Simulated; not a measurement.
## Simulated STM of Rh(111)-(2x2)-Mn surface alloy

What would an STM show on Rh(111)-(2x2)-Mn surface alloy at several biases?

Main program and level: unnamed code; plane-wave DFT, PBEsol, built-in PAW, in the first sound run; inputs show where later runs differ.

### Step 1. The starting structure

The cell holds 16 atoms: 15 Rh and 1 Mn. Cell: a = 5.374 Å, b = 5.374 Å, c = 23.882 Å, α = 90.0°, β = 90.0°, γ = 60.0°. Vacuum lies along c.

### Step 2. Relaxation

The structure is relaxed first, because levels and dipoles at a surface follow the positions of the outer atoms.

File input.yaml:

```yaml
crystal:
  lattice:
    - [5.374011537, 0.0, 0.0]
    - [2.6870057685, 4.6540305113, 0.0]
    - [0.0, 0.0, 23.8817930688]
  atoms:
    - { symbol: Rh, position: [0.0, 0.0, 0.3559196739] }
    - { symbol: Rh, position: [0.0, 0.5, 0.3559196739] }
    - { symbol: Rh, position: [0.5, 0.0, 0.3559196739] }
    - { symbol: Rh, position: [0.5, 0.5, 0.3559196739] }
    - { symbol: Rh, position: [0.16666667, 0.16666667, 0.4477859343] }
    - { symbol: Rh, position: [0.16666667, 0.66666667, 0.4477859343] }
    - { symbol: Rh, position: [0.66666667, 0.16666667, 0.4477859343] }
    - { symbol: Rh, position: [0.66666667, 0.66666667, 0.4477859343] }
    - { symbol: Rh, position: [0.33333333, 0.33333333, 0.5396521948] }
    - { symbol: Rh, position: [0.33333333, 0.83333333, 0.5396521948] }
    - { symbol: Rh, position: [0.83333333, 0.33333333, 0.5396521948] }
    - { symbol: Rh, position: [0.83333333, 0.83333333, 0.5396521948] }
    - { symbol: Rh, position: [0.0, 0.0, 0.6315184553] }
    - { symbol: Rh, position: [0.0, 0.5, 0.6315184553] }
    - { symbol: Rh, position: [0.5, 0.0, 0.6315184553] }
    - { symbol: Mn, position: [0.5, 0.5, 0.6440803261], spin: 3.5 }
magnetization:
  spin_polarized: true
kpoints:
  mp_grid: { grid: [6, 6, 1] }
hamiltonian:
  xc: pbesol
scf:
  occupations: { method: fermi_dirac, width: 0.1 }
  convergence: { dr2_threshold: 1.0e-08 }
efield:
  axis: 3
  dipole_correction: true
  ramp_position: 0.97
  ramp_width: 0.06
relax:
  f_tol: 0.015
  max_steps: 90
  constraints: [{ sites: [0, 1, 2, 3, 4, 5, 6, 7] }]
output:
  write_potential: true
  write_density: true
  volumetric_format: npy
```

The run is started by

```bash
$ dft run input.yaml --threads 4 --pin off --max-ram 12288MiB --backend cpu --events-out ev --progress --plain --runs-dir out
```

Numbers of over 12 decimals in the logs are rounded to 6 here.

The log of the run:

```text
Engine: dft, x86_64-unknown-linux-gnu
Pseudopotentials: kind: paw
Pseudopotential: Rh, paw, valence charge 17, recommended cutoff 420 eV (normal), Rh.paw
Pseudopotential: Mn, paw, valence charge 15, recommended cutoff 420 eV (normal), Mn.paw
Functional definition: PBEsol
  exchange = pbesol_x
  correlation = pbesol_c
Crystal: 16 atoms, lattice volume = 597.303 Å³
Basis set: ecut = 420 eV, 11581 PW (Γ), exchange–correlation on 72×72×320 points (8 copies of the dense FFT grid, shifted against one another)
Bands: 165, of which v1, the nominal top of the filled ones, is band 135 counted from 1 (134 counted from 0)
Symmetry: 6 space group operations
k-points: 7 of 36 (time reversal used)
Non-local potential: Rh, projectors of the file, l = 0: 3, l = 1: 2, l = 2: 2, l = 3: 1
Non-local potential: Mn, projectors of the file, l = 0: 3, l = 1: 2, l = 2: 3, l = 3: 1
PAW form: soft (Blöchl's): semilocal exchange-correlation on the pseudo side does not see the compensation charge
PAW frozen core: Rh, regenerated for the run's functional, and the local potential with it (the file was generated under x = pbe(κ = 0.804, μ = 0.219515), c = pbe(β = 0.066725))
PAW frozen core: Mn, regenerated for the run's functional, and the local potential with it (the file was generated under x = pbe(κ = 0.804, μ = 0.219515), c = pbe(β = 0.066725))
PAW one-centre angular grid: Rh, 590 points (default); XC on 64 Gauss nodes
PAW one-centre angular grid: Mn, 590 points (default); XC on 64 Gauss nodes
Initial density: superposition of atomic densities (neutral atoms: chi_scale 0, normalization atom)
Starting moments: Σ|m| = 3.5 μB on 1 of 16 sites
Initial wavefunctions: pseudopotential atomic-orbital guess
Functional: x = pbesol(κ = 0.804, μ = 0.123457), c = pbesol(β = 0.046)
SCF iter   1: F=—  HF=-98951.070897 eV  |F-HF|=—  |Δ(HF+E_count)|=         —  Δρ=3.70e-2 (↑3.70e-2 ↓3.61e-2)  dr2=3.85e1  dr2_m=1.94e-1  M=3.446 μB ∫|m|=4.092 μB  β_m=1.00  ethr=3.10e-3  p=-0.000 e·Å  D=-8.16e-8 V/Å  ΔV_dip=0.00 eV  dr2_dipole=3.12e0  V_vac-E_F(+/−)=5.89/5.89 eV  ⟨swp⟩=7.8  Hψ=9939  notcnv=0  defer=20
Mixer restart at iter 1: flushing history
efield: sawtooth ramp at fractional position 0.9700 (set: `efield.ramp_position`, or a place that a band, a saddle search or an elastic batch's reference lends), width 0.0600; the density the first Hamiltonian is built on has a dipole p = -0.000 e·Å; the dipole correction subtracts the counter field D = -8.16e-8 V/Å, which shifts the + side's vacuum level by +0.00 eV against the − side's; the planar-averaged density in the ramp window peaks in size at 4.7e-6 e/Å³
preconditioner: auto → LDOS  [metal: Δε(μ)=0.024 eV  Ē_g=5.719 eV  σ=0.100 eV  W_gap=0.06  n_scr=126 (ndim 8)  ℏωp=18.1 eV  f_vac=0.568  D(μ)=20.82/eV (n_scr^D=162)]
spin=Collinear: LDOS preconditioning applied to the charge; magnetization (m = ρ↑ − ρ↓) channel mixes plain (no charge-response kernel on spin).
SCF iter   2: F=—  HF=-98943.553644 eV  |F-HF|=—  |Δ(HF+E_count)|=    7.52e0  Δρ=1.58e-2 (↑1.58e-2 ↓1.51e-2)  dr2=7.82e0  dr2_m=2.06e-2  M=3.445 μB ∫|m|=4.324 μB  β_m=0.38  ethr=3.10e-3  p=0.004 e·Å  D=1.36e-3 V/Å  ΔV_dip=-0.03 eV  dr2_dipole=1.19e0  V_vac-E_F(+/−)=5.68/5.71 eV  ⟨swp⟩=2.4  Hψ=4675  notcnv=0  defer=74
density mixer auto → msr1: a metal under ldos (density of states about μ 2.76 of a free-electron gas's, 126 screened modes)
SCF iter   3: F=—  HF=-98942.601654 eV  |F-HF|=—  |Δ(HF+E_count)|=   9.52e-1  Δρ=5.59e-3 (↑5.59e-3 ↓5.55e-3)  dr2=7.78e-1  dr2_m=1.20e-2  M=3.437 μB ∫|m|=4.533 μB  β_m=0.52  ethr=2.90e-3  p=0.018 e·Å  D=5.52e-3 V/Å  ΔV_dip=-0.13 eV  dr2_dipole=1.25e-1  V_vac-E_F(+/−)=5.46/5.59 eV  ⟨swp⟩=2.1  Hψ=3831  notcnv=0  defer=73
SCF iter   4: F=—  HF=-98942.694457 eV  |F-HF|=—  |Δ(HF+E_count)|=   9.28e-2  Δρ=1.71e-3 (↑1.71e-3 ↓1.68e-3)  dr2=7.88e-2  dr2_m=6.15e-3  M=3.438 μB ∫|m|=4.660 μB  β_m=0.54  ethr=2.88e-4  p=0.028 e·Å  D=8.50e-3 V/Å  ΔV_dip=-0.20 eV  dr2_dipole=8.35e-3  V_vac-E_F(+/−)=5.21/5.42 eV  ⟨swp⟩=2.3  Hψ=3730  notcnv=0  defer=73
SCF iter   5: F=—  HF=-98942.718877 eV  |F-HF|=—  |Δ(HF+E_count)|=         —  Δρ=1.59e-3 (↑1.56e-3 ↓1.59e-3)  dr2=1.09e-2  dr2_m=1.19e-2  M=3.490 μB ∫|m|=4.772 μB  β_m=0.54  ethr=2.92e-5  p=0.034 e·Å  D=1.04e-2 V/Å  ΔV_dip=-0.25 eV  dr2_dipole=6.69e-4  V_vac-E_F(+/−)=5.11/5.36 eV  ⟨swp⟩=2.0  Hψ=3916  notcnv=0  defer=73
SCF iter   6: F=—  HF=-98942.718734 eV  |F-HF|=—  |Δ(HF+E_count)|=   1.43e-4  Δρ=7.11e-4 (↑6.51e-4 ↓7.11e-4)  dr2=1.45e-3  dr2_m=1.98e-3  M=3.465 μB ∫|m|=4.797 μB  β_m=0.71  ethr=4.02e-6  p=0.038 e·Å  D=1.14e-2 V/Å  ΔV_dip=-0.27 eV  dr2_dipole=3.30e-6  V_vac-E_F(+/−)=5.06/5.33 eV  ⟨swp⟩=2.0  Hψ=3422  notcnv=0  defer=73
SCF iter   7: F=—  HF=-98942.718964 eV  |F-HF|=—  |Δ(HF+E_count)|=   2.30e-4  Δρ=2.52e-4 (↑2.52e-4 ↓2.14e-4)  dr2=3.44e-4  dr2_m=2.43e-4  M=3.449 μB ∫|m|=4.820 μB  β_m=0.73  ethr=5.38e-7  p=0.038 e·Å  D=1.17e-2 V/Å  ΔV_dip=-0.28 eV  dr2_dipole=4.77e-6  V_vac-E_F(+/−)=5.04/5.32 eV  ⟨swp⟩=2.2  Hψ=3926  notcnv=0  defer=73
SCF iter   8: F=—  HF=-98942.718966 eV  |F-HF|=—  |Δ(HF+E_count)|=   1.47e-6  Δρ=1.10e-4 (↑1.10e-4 ↓6.83e-5)  dr2=7.19e-5  dr2_m=3.49e-5  M=3.433 μB ∫|m|=4.833 μB  β_m=0.82  ethr=1.27e-7  p=0.040 e·Å  D=1.20e-2 V/Å  ΔV_dip=-0.29 eV  dr2_dipole=1.33e-8  V_vac-E_F(+/−)=5.02/5.31 eV  ⟨swp⟩=2.8  Hψ=4629  notcnv=0  defer=73
SCF iter   9: F=—  HF=-98942.718990 eV  |F-HF|=—  |Δ(HF+E_count)|=   2.45e-5  Δρ=5.79e-5 (↑5.79e-5 ↓5.56e-5)  dr2=4.46e-5  dr2_m=1.37e-5  M=3.422 μB ∫|m|=4.844 μB  β_m=0.91  ethr=2.66e-8  p=0.040 e·Å  D=1.20e-2 V/Å  ΔV_dip=-0.29 eV  dr2_dipole=1.39e-5  V_vac-E_F(+/−)=5.02/5.31 eV  ⟨swp⟩=2.7  Hψ=4374  notcnv=0  defer=73
SCF iter  10: F=—  HF=-98942.718997 eV  |F-HF|=—  |Δ(HF+E_count)|=   6.55e-6  Δρ=4.11e-5 (↑4.11e-5 ↓2.22e-5)  dr2=1.31e-5  dr2_m=4.06e-6  M=3.414 μB ∫|m|=4.851 μB  β_m=0.84  ethr=1.65e-8  p=0.040 e·Å  D=1.20e-2 V/Å  ΔV_dip=-0.29 eV  dr2_dipole=1.58e-6  V_vac-E_F(+/−)=5.02/5.31 eV  ⟨swp⟩=2.0  Hψ=2993  notcnv=0  defer=73
SCF iter  11: F=—  HF=-98942.718997 eV  |F-HF|=—  |Δ(HF+E_count)|=   5.62e-7  Δρ=1.99e-5 (↑1.99e-5 ↓1.47e-5)  dr2=6.36e-6  dr2_m=9.55e-7  M=3.412 μB ∫|m|=4.853 μB  β_m=0.70  ethr=4.84e-9  p=0.040 e·Å  D=1.20e-2 V/Å  ΔV_dip=-0.29 eV  dr2_dipole=4.30e-7  V_vac-E_F(+/−)=5.02/5.31 eV  ⟨swp⟩=2.2  Hψ=4139  notcnv=0  defer=73
[...]
SCF iter   2: F=—  HF=-98942.976727 eV  |F-HF|=—  |Δ(HF+E_count)|=   7.25e-4  Δρ=3.33e-5 (↑3.33e-5 ↓3.24e-5)  dr2=1.88e-5  dr2_m=1.28e-7  M=2.905 μB ∫|m|=4.770 μB  β_m=0.37  ethr=1.91e-8  p=0.029 e·Å  D=8.71e-3 V/Å  ΔV_dip=-0.21 eV  dr2_dipole=3.23e-6  V_vac-E_F(+/−)=5.10/5.31 eV  ⟨swp⟩=2.0  Hψ=3645  notcnv=0  defer=93
density mixer auto → msr1: a metal under ldos (density of states about μ 2.86 of a free-electron gas's, 126 screened modes)
SCF iter   3: F=—  HF=-98942.976725 eV  |F-HF|=—  |Δ(HF+E_count)|=   2.05e-6  Δρ=1.99e-5 (↑1.64e-5 ↓1.99e-5)  dr2=3.02e-6  dr2_m=6.66e-7  M=2.906 μB ∫|m|=4.769 μB  β_m=0.60  ethr=6.98e-9  p=0.029 e·Å  D=8.71e-3 V/Å  ΔV_dip=-0.21 eV  dr2_dipole=4.05e-7  V_vac-E_F(+/−)=5.10/5.31 eV  ⟨swp⟩=1.6  Hψ=2576  notcnv=0  defer=93
SCF iter   4: F=—  HF=-98942.976727 eV  |F-HF|=—  |Δ(HF+E_count)|=   1.27e-6  Δρ=8.30e-6 (↑8.30e-6 ↓5.90e-6)  dr2=6.94e-7  dr2_m=2.06e-7  M=2.906 μB ∫|m|=4.769 μB  β_m=0.54  ethr=1.12e-9  p=0.029 e·Å  D=8.72e-3 V/Å  ΔV_dip=-0.21 eV  dr2_dipole=1.08e-8  V_vac-E_F(+/−)=5.10/5.31 eV  ⟨swp⟩=2.1  Hψ=4183  notcnv=0  defer=93
SCF iter   5: F=—  HF=-98942.976727 eV  |F-HF|=—  |Δ(HF+E_count)|=   1.45e-7  Δρ=1.58e-6 (↑1.58e-6 ↓1.47e-6)  dr2=2.92e-8  dr2_m=6.71e-9  M=2.906 μB ∫|m|=4.769 μB  β_m=0.58  ethr=2.57e-10  p=0.029 e·Å  D=8.72e-3 V/Å  ΔV_dip=-0.21 eV  dr2_dipole=3.96e-9  V_vac-E_F(+/−)=5.10/5.31 eV  ⟨swp⟩=2.6  Hψ=4280  notcnv=0  defer=93
SCF iter   6: F=-98942.976727 eV  HF=-98942.976727 eV  |F-HF|=3.32e-8  |Δ(HF+E_count)|=   7.60e-8  Δρ=8.75e-7 (↑8.75e-7 ↓8.68e-7)  dr2=7.40e-9  dr2_m=3.35e-9  M=2.906 μB ∫|m|=4.769 μB  ethr=3.70e-12  p=0.029 e·Å  D=8.72e-3 V/Å  ΔV_dip=-0.21 eV  dr2_dipole=8.03e-11  V_vac-E_F(+/−)=5.10/5.31 eV  ⟨swp⟩=6.6  Hψ=15762  notcnv=0
SCF 5 converged in 6 iterations: F = -98942.976727 eV  dr2 = 7.40e-9
relax step   5: F+E_penalty+E_count = -98942.97672691 eV  Δ(F+E_penalty+E_count) = -4.571e-5 eV  max|allowed force component| = 5.075e-4 eV/Å  Δτ_max = 0.0013 Å  (6 SCF iters, accepted)
NSCF: frozen V_eff on 7 k-points
the band table was solved once a step of the walk had ended and its energy, with any forces and stress, was formed, with the checks that follow a solve (10718 applications of the Hamiltonian). They found nothing against the state; the energy, forces and stress were not computed again (output.eigenvalues in the input reference)
solved again in the potential of the output density, not every published eigenvalue holds within its bar: in spin ↑, 3 eigenvalues moved, the lowest at band 163; the one that moved furthest (k=0, band 163), published at 10.829 eV, moved by -0.0035 eV, against a bar of 0.0032 eV; in spin ↓, 4 eigenvalues moved, the lowest at band 163; the one that moved furthest (k=0, band 163), published at 10.849 eV, moved by -0.003 [...]
WARN: The output density's exchange-correlation potential varies sharply where the density is thin. Do not read a vacuum level from v_tot or v_xc, or from such a field of the output density. On a cell that repeats whose density bears no net charge and no dipole along the vacuum's axis use v_es (v_loc + v_h of the components); under efield.dipole_correction with no amplitude use v_es + v_field, which holds any externa [...]
SCF converged after 6 iterations
Magnetization: 2.9061 μB (136.4530 up, 133.5470 down)
Absolute magnetization: 4.7593 μB (∫|ρ↑−ρ↓|, with the PAW one-centre terms)
Spin contamination: 1.6620 ħ² per cell (⟨S²⟩ above its minimum at these occupations)
Per-site moments (μB) at R_I (Å): [(-0.00497603, 1.108390), (-0.00497603, 1.108390), (-0.00497603, 1.108390), (-0.047655, 1.108390), (-0.131774, 1.094772), (-0.027705, 1.093168), (-0.027705, 1.093168), (-0.027705, 1.093168), (-0.072826, 1.090268), (-0.072826, 1.090268), (-0.072826, 1.090268), (-0.067893, 1.085393), (-0.082636, 1.085393), (-0.082636, 1.085393), (-0.082636, 1.085393), (3.542541, 1.099186)]
Free energy (F): -98942.976727 eV
Harris-Foulkes:  -98942.976727 eV  (|F-HF|=3.32e-8)
Internal energy: -98942.174415 eV  (E = F + TS)
E sigma→0 (E₀):  -98942.575571 eV
Entropy (-TS):   -0.802312 eV (-50.145 meV/atom)
Fermi energy:    4.774567 eV
Dipole field:    D = 0.008730 V/Å  (p = 0.028815 e·Å, saw-weighted, corrected)
Work function:   Φ+ = 5.0984 eV   Φ− = 5.3069 eV
Levels:          The Fermi level and band energies are counted from a zero that moves with the ramp; work functions are not
--- Per-component energies (eV) ---
  E_band       = -6098.715385
  E_kinetic    = 8888.427254
  E_local      = -464162.315733  (includes V_loc(G=0)·N_el)
  E_nonlocal   = 5605.099424
  E_hartree    = 226124.351878
  E_xc         = -3408.953072
  E_vxc        = -4296.924641  (∫ρ·V_xc dr)
  E_paw        = -54134.341743  (= ΣΔE_a)
  E_vpaw       = -4382.207803  (= ΣTr[D̂ρ^β])
  E_aug_tail   = 0.012172  (compensation charges beyond the density's cutoff)
  E_efield     = 0.000126  (sawtooth field / dipole correction)
  E_vefield    = 0.491107  (∫n·V_field dr)
  E_ewald      = 182141.232634
  E_core_change = 4.312646  (= ΣΔE_core)
  E_smearing   = -0.802312  (= −TS)
  E_closure    = 0.000000  (closes the sum)
  Σ components = -98942.976727   (vs F -98942.976727, Δ=0.00e0)
--- Forces (eV/Å), atoms counted from 1 ---
  atom   1  Rh     0.03699533     0.02135926     0.43686819
  atom   2  Rh     0.00000000    -0.04271852     0.43686819
  atom   3  Rh    -0.03699533     0.02135926     0.43686819
  atom   4  Rh    -0.00000000    -0.00000000     0.41257256
  atom   5  Rh     0.00000000    -0.00000000    -0.75740647
  atom   6  Rh     0.03654953    -0.02110188    -0.32235929
  atom   7  Rh     0.00000000     0.04220376    -0.32235929
  atom   8  Rh    -0.03654953    -0.02110188    -0.32235929
  atom   9  Rh     0.00043948     0.00025373     0.00032868
  atom  10  Rh    -0.00000000    -0.00050747     0.00032868
  atom  11  Rh    -0.00043948     0.00025373     0.00032868
  atom  12  Rh    -0.00000000     0.00000000     0.00007161
  atom  13  Rh    -0.00007857    -0.00004536     0.00010236
  atom  14  Rh     0.00000000     0.00009072     0.00010236
  atom  15  Rh     0.00007857    -0.00004536     0.00010236
  atom  16  Mn     0.00000000     0.00000000    -0.00006720
  max |Σ_I F_I| component: 9.68e-6 eV/Å
--- Band table (eV; the first three rows and the last of 14) ---
  k-point 0 ↑: bands = [... 131 lower, 5.1307, 5.1307, 5.2302, 5.2302, 5.2421, 5.3246, 5.3246, 5.3844, ... 26 higher]
  k-point 1 ↑: bands = [... 131 lower, 4.9080, 4.9301, 5.0066, 5.0118, 5.0727, 5.1451, 5.1565, 5.1637, ... 26 higher]
  k-point 2 ↑: bands = [... 131 lower, 4.3083, 4.3836, 4.4178, 4.4775, 4.5519, 4.7236, 4.7556, 4.7909, ... 26 higher]
  k-point 6 ↓: bands = [... 131 lower, 4.5627, 4.6321, 4.6422, 4.6622, 4.7751, 4.8227, 4.8965, 4.9773, ... 26 higher]
--- Relaxed structure (5 steps of the walk, 5 accepted, 0 SCFs on fresh bases) ---
  F+E_penalty+E_count = -98942.97672691 eV   max|allowed force component| = 5.075e-4 eV/Å
  atoms:
    - { symbol: Rh, position: [0.0, 0.0, 0.355920] }
    - { symbol: Rh, position: [0.0, 0.5, 0.355920] }
    - { symbol: Rh, position: [0.5, 0.0, 0.355920] }
    - { symbol: Rh, position: [0.500000, 0.5, 0.355920] }
    - { symbol: Rh, position: [0.166667, 0.166667, 0.447786] }
    - { symbol: Rh, position: [0.166667, 0.666667, 0.447786] }
    - { symbol: Rh, position: [0.666667, 0.166667, 0.447786] }
    - { symbol: Rh, position: [0.666667, 0.666667, 0.447786] }
    - { symbol: Rh, position: [0.333809, 0.333809, 0.537820] }
    - { symbol: Rh, position: [0.333809, 0.832381, 0.537820] }
    - { symbol: Rh, position: [0.832381, 0.333809, 0.537820] }
    - { symbol: Rh, position: [0.833333, 0.833333, 0.537990] }
    - { symbol: Rh, position: [-0.000880046, -0.000880046, 0.627231] }
    - { symbol: Rh, position: [-0.000880046, 0.501760, 0.627231] }
    - { symbol: Rh, position: [0.501760, -0.000880046, 0.627231] }
    - { symbol: Mn, position: [0.500000, 0.5, 0.628672] }
```

Wall time 5.1 min (4 threads of Intel Xeon Platinum 8259CL at 2.50GHz (Skylake/Cascade Lake), shared host); peak memory 2.5 GiB.

Relaxation path:

| step | energy less that of the first step (eV) | largest force component (eV/Å) |
| --- | --- | --- |
| 1 | 0.0000 | 0.9306 |
| 2 | -0.2039 | 0.5501 |
| 3 | -0.2550 | 0.1417 |
| 4 | -0.2577 | 0.0187 |
| 5 | -0.2577 | 0.0005 |

Forces are held to the 6 operations that the run works with; a distortion that breaks them can't arise in this run.

The atoms that moved most (Å):

| atom | dx | dy | dz | length |
| --- | --- | --- | --- | --- |
| Mn16 | 0.000 | 0.000 | -0.368 | 0.368 |
| Rh14 | 0.000 | 0.008 | -0.102 | 0.103 |
| Rh15 | 0.007 | -0.004 | -0.102 | 0.103 |
| Rh13 | -0.007 | -0.004 | -0.102 | 0.103 |
| Rh9 | 0.004 | 0.002 | -0.044 | 0.044 |
| Rh10 | 0.000 | -0.004 | -0.044 | 0.044 |
| Rh11 | -0.004 | 0.002 | -0.044 | 0.044 |
| Rh12 | 0.000 | 0.000 | -0.040 | 0.040 |

Numbers from this step:

```
energy at zero smearing        : -98942.5756 eV
total moment                   : 2.906 μB
work function, upper face      : 5.098 eV
work function, lower face      : 5.307 eV
dipole along the normal        : 0.02882 e·Å
step between the vacuum levels : -0.2085 eV
```

Site moment by atom:

| atom | site moment (μB) |
| --- | --- |
| Rh1 | 0.00 |
| Rh2 | 0.00 |
| Rh3 | 0.00 |
| Rh4 | -0.05 |
| Rh5 | -0.13 |
| Rh6 | -0.03 |
| Rh7 | -0.03 |
| Rh8 | -0.03 |
| Rh9 | -0.07 |
| Rh10 | -0.07 |
| Rh11 | -0.07 |
| Rh12 | -0.07 |
| Rh13 | -0.08 |
| Rh14 | -0.08 |
| Rh15 | -0.08 |
| Mn16 | 3.54 |

The relaxation took 5 steps and lowered the energy by 0.26 eV; the largest force on the free atoms ends at 5.1e-4 eV/Å.

The work function of the upper face is 5.10 eV.

[end of part 1 of 4]

[Logs are printed without paths, hosts, clocks, repeated set-up lines and the standing remarks that a program may print on its own settings, such as how far it seeks lower states.]

[Hosts, paths, dates, database ids (printed as entryN), source tags and the programs' standing remarks are cut or masked in the printed files.]
